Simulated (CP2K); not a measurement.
# Core excitations of piperazine, part 2 of 2

Wanted: line positions and strengths at the N K edge of piperazine.

CP2K 2026.2; core excitations of piperazine by linear-response TDDFT with core-valence separation.

So far. Step 2 (Geometry): The optimisation converged. Bond lengths (Å): C1–C2 1.537, C1–N6 1.473, C2–N3 1.472, N3–C4 1.473, C4–C5 1.537, C5–N6 1.472, C–H 1.101 to 1.104, N–H 1.024. Step 4 (GW2X correction, N K edge): Against PBEh(45%) in aug-cc-pVDZ, the leading line moves by +5.10 eV, to 402.86 eV.

### 5. Another functional, N K edge

Level of this step: core excitations by linear-response TDDFT with core-valence separation, all-electron GAPW, PBE0 (CP2K).

Changed: functional from PBEh(45%) to PBE0.

run.inp reads:

```
&GLOBAL
  PROJECT mol
  RUN_TYPE ENERGY
  PRINT_LEVEL LOW
  PREFERRED_DIAG_LIBRARY SCALAPACK
&END GLOBAL
&FORCE_EVAL
  &DFT
    BASIS_SET_FILE_NAME EMSL_BASIS_SETS
    POTENTIAL_FILE_NAME POTENTIAL
    AUTO_BASIS RI_XAS MEDIUM
    CHARGE 0
    &MGRID
      CUTOFF 300
      REL_CUTOFF 50
      NGRIDS 5
    &END MGRID
    &QS
      METHOD GAPW
    &END QS
    &POISSON
      PERIODIC NONE
      PSOLVER WAVELET
    &END POISSON
    &SCF
      SCF_GUESS ATOMIC
      EPS_SCF 1.0E-07
      MAX_SCF 60
    &END SCF
    &XC
      &XC_FUNCTIONAL
        &HYB_GGA_XC_PBEH
        &END HYB_GGA_XC_PBEH
      &END XC_FUNCTIONAL
      &HF
        FRACTION 0.25
        &MEMORY
          MAX_MEMORY 6000
        &END MEMORY
      &END HF
    &END XC
    &XAS_TDP
      &DONOR_STATES
        DEFINE_EXCITED BY_INDEX
        ATOM_LIST 3
        STATE_TYPES 1s
        N_SEARCH 6
        LOCALIZE
      &END DONOR_STATES
      TAMM_DANCOFF T
      N_EXCITED 30
      GRID N 150 200
      &KERNEL
        RI_REGION 3
        &XC_FUNCTIONAL
          &HYB_GGA_XC_PBEH
          &END HYB_GGA_XC_PBEH
        &END XC_FUNCTIONAL
        &EXACT_EXCHANGE
          FRACTION 0.25
        &END EXACT_EXCHANGE
      &END KERNEL
    &END XAS_TDP
    &LOCALIZE
    &END LOCALIZE
  &END DFT
  &SUBSYS
    &CELL
      ABC 13 13 13
      PERIODIC NONE
    &END CELL
    &TOPOLOGY
      &CENTER_COORDINATES
      &END CENTER_COORDINATES
    &END TOPOLOGY
    &COORD
      C     1.436831    0.047451    0.060102
      C     0.658448   -1.278428    0.065160
      N    -0.663693   -1.190196   -0.576467
      C    -1.436831   -0.047451   -0.060102
      C    -0.658448    1.278428   -0.065160
      N     0.663693    1.190196    0.576467
      H     1.737300    0.289786   -0.974568
      H     2.362189   -0.042428    0.650075
      H     0.499593   -1.603173    1.108768
      H     1.236087   -2.072236   -0.433181
      H    -0.537373   -1.077454   -1.586478
      H    -2.362189    0.042428   -0.650075
      H    -1.737300   -0.289786    0.974568
      H    -0.499593    1.603173   -1.108768
      H    -1.236087    2.072236    0.433181
      H     0.537373    1.077454    1.586478
    &END COORD
    &KIND C
      BASIS_SET aug-cc-pVDZ
      POTENTIAL ALL
    &END KIND
    &KIND N
      BASIS_SET aug-cc-pVDZ
      POTENTIAL ALL
    &END KIND
    &KIND H
      BASIS_SET aug-cc-pVDZ
      POTENTIAL ALL
    &END KIND
  &END SUBSYS
&END FORCE_EVAL
```

Started as:

```console
$ OMP_NUM_THREADS=2 cp2k.psmp -i run.inp -o run.out
```

Numbers of over 12 decimals in the logs are rounded to 6 here.

The program printed:

```text
 [... SCF ...]
 Total energy:                                              -267.650284
 [...]
  # Start of calculations for donor state of type 1s for atom   3 of kind N
    The following localized MO(s) have been associated with the donor state(s)
    based on the overlap with the components of a minimal STO basis:
                                             Spin   MO index     overlap(sum)
                                                1          2          0.99371
    The next best overlap for spin 1 is 0.00000 for MO with index    1
    Mulliken population analysis retricted to the associated MO(s) yields:
                                                  Spin  MO index     charge
                                                     1         2      0.994
    Calculations done:
    First singlet XAS excitation energy (eV):                390.134282
  !===========================================================================!
  !     End of TDDFPT driven X-rays absorption spectroscopy calculations      !
  !===========================================================================!
 ENERGY| Total FORCE_EVAL ( QS ) energy [hartree]           -267.650284
```

It took 2.4 min on 2 threads of Arm Neoverse N1, shared host; peak memory 2.6 GiB; 4.3 min of CPU time.

Against PBEh(45%) in aug-cc-pVDZ, the leading line moves by -7.63 eV, to 390.13 eV; the strength of N3's goes from 0.0146 to 0.0064. The next line of N3 over the strength cut lies 2.04 eV higher, against 1.53.

### 6. Another basis, N K edge

Changed: basis from aug-cc-pVDZ to 6-31G*.

run.inp reads:

```
&GLOBAL
  PROJECT mol
  RUN_TYPE ENERGY
  PRINT_LEVEL LOW
  PREFERRED_DIAG_LIBRARY SCALAPACK
&END GLOBAL
&FORCE_EVAL
  &DFT
    BASIS_SET_FILE_NAME EMSL_BASIS_SETS
    POTENTIAL_FILE_NAME POTENTIAL
    AUTO_BASIS RI_XAS MEDIUM
    CHARGE 0
    &MGRID
      CUTOFF 300
      REL_CUTOFF 50
      NGRIDS 5
    &END MGRID
    &QS
      METHOD GAPW
    &END QS
    &POISSON
      PERIODIC NONE
      PSOLVER WAVELET
    &END POISSON
    &SCF
      SCF_GUESS ATOMIC
      EPS_SCF 1.0E-07
      MAX_SCF 60
    &END SCF
    &XC
      &XC_FUNCTIONAL
        &HYB_GGA_XC_PBEH
          _BETA 0.45
        &END HYB_GGA_XC_PBEH
      &END XC_FUNCTIONAL
      &HF
        FRACTION 0.45
        &MEMORY
          MAX_MEMORY 6000
        &END MEMORY
      &END HF
    &END XC
    &XAS_TDP
      &DONOR_STATES
        DEFINE_EXCITED BY_INDEX
        ATOM_LIST 3
        STATE_TYPES 1s
        N_SEARCH 6
        LOCALIZE
      &END DONOR_STATES
      TAMM_DANCOFF T
      N_EXCITED 30
      GRID N 150 200
      &KERNEL
        RI_REGION 3
        &XC_FUNCTIONAL
          &HYB_GGA_XC_PBEH
            _BETA 0.45
          &END HYB_GGA_XC_PBEH
        &END XC_FUNCTIONAL
        &EXACT_EXCHANGE
          FRACTION 0.45
        &END EXACT_EXCHANGE
      &END KERNEL
    &END XAS_TDP
    &LOCALIZE
    &END LOCALIZE
  &END DFT
  &SUBSYS
    &CELL
      ABC 13 13 13
      PERIODIC NONE
    &END CELL
    &TOPOLOGY
      &CENTER_COORDINATES
      &END CENTER_COORDINATES
    &END TOPOLOGY
    &COORD
      C     1.436831    0.047451    0.060102
      C     0.658448   -1.278428    0.065160
      N    -0.663693   -1.190196   -0.576467
      C    -1.436831   -0.047451   -0.060102
      C    -0.658448    1.278428   -0.065160
      N     0.663693    1.190196    0.576467
      H     1.737300    0.289786   -0.974568
      H     2.362189   -0.042428    0.650075
      H     0.499593   -1.603173    1.108768
      H     1.236087   -2.072236   -0.433181
      H    -0.537373   -1.077454   -1.586478
      H    -2.362189    0.042428   -0.650075
      H    -1.737300   -0.289786    0.974568
      H    -0.499593    1.603173   -1.108768
      H    -1.236087    2.072236    0.433181
      H     0.537373    1.077454    1.586478
    &END COORD
    &KIND C
      BASIS_SET 6-31G*
      POTENTIAL ALL
    &END KIND
    &KIND N
      BASIS_SET 6-31G*
      POTENTIAL ALL
    &END KIND
    &KIND H
      BASIS_SET 6-31G*
      POTENTIAL ALL
    &END KIND
  &END SUBSYS
&END FORCE_EVAL
```

The program printed:

```text
 [... SCF ...]
 Total energy:                                              -267.639147
 [...]
  # Start of calculations for donor state of type 1s for atom   3 of kind N
    The following localized MO(s) have been associated with the donor state(s)
    based on the overlap with the components of a minimal STO basis:
                                             Spin   MO index     overlap(sum)
                                                1          2          0.99822
    The next best overlap for spin 1 is 0.00000 for MO with index    1
    Mulliken population analysis retricted to the associated MO(s) yields:
                                                  Spin  MO index     charge
                                                     1         2      0.999
    Calculations done:
    First singlet XAS excitation energy (eV):                398.709973
  !===========================================================================!
  !     End of TDDFPT driven X-rays absorption spectroscopy calculations      !
  !===========================================================================!
 ENERGY| Total FORCE_EVAL ( QS ) energy [hartree]           -267.639147
```

It took 56 s on 2 threads; peak memory 1.2 GiB.

Against PBEh(45%) in aug-cc-pVDZ, the leading line moves by +0.95 eV, to 398.71 eV; the strength of N3's goes from 0.0146 to 0.0266. The next line of N3 over the strength cut lies 1.70 eV higher, against 1.53.

| atom | energy (eV) | states | strength, one atom |
| --- | --- | --- | --- |
| N3 (bonded to 2 C and H), 2 alike | 398.71 | 1 | 0.0266 |
|  | 400.41 | 1 | 0.0242 |
|  | 401.02 | 1 | 0.0528 |
|  | 401.15 | 1 | 0.0020 |

### 7. The N K edge level by level

| level | exact exchange (%) | N3 (eV) |
| --- | --- | --- |
| PBE0 | 25 | 390.13 |
| PBEh(45%) | 45 | 397.76 |
| PBEh(45%) + GW2X | 45 | 402.86 |

Leading lines.

### 8. Summary of results

| Property | Result |
| --- | --- |
| N 1s ionisation energy, PBEh(45%) + GW2X | N3 405.15 eV |
| N K edge, leading lines, PBEh(45%) + GW2X | N3 402.86 eV |

At the N K edge the leading line of N3 moves from 390.1 eV (PBE0) to 397.8 eV (PBEh(45%)); with GW2X it lies at 402.9 eV (PBEh(45%)). Lines are vertical, at one geometry, with no vibrational structure. GW2X ionisation energies and lines can be off by 1 to 2 eV either way, and a good line position may hide errors that cancel. These values hold no scalar relativity, about 0.2 eV for N 1s. Rydberg lines, and the discretised continuum above threshold, depend on the basis and the box.

[Banner, clock and machine lines of the logs are left out without a mark of their own.]

[Logs are printed without paths, hosts, clocks, repeated set-up lines and the standing remarks that a program may print on its own settings, such as how far it seeks lower states.]

[Hosts, paths, dates, database ids (printed as entryN), source tags and the programs' standing remarks are cut or masked in the printed files.]
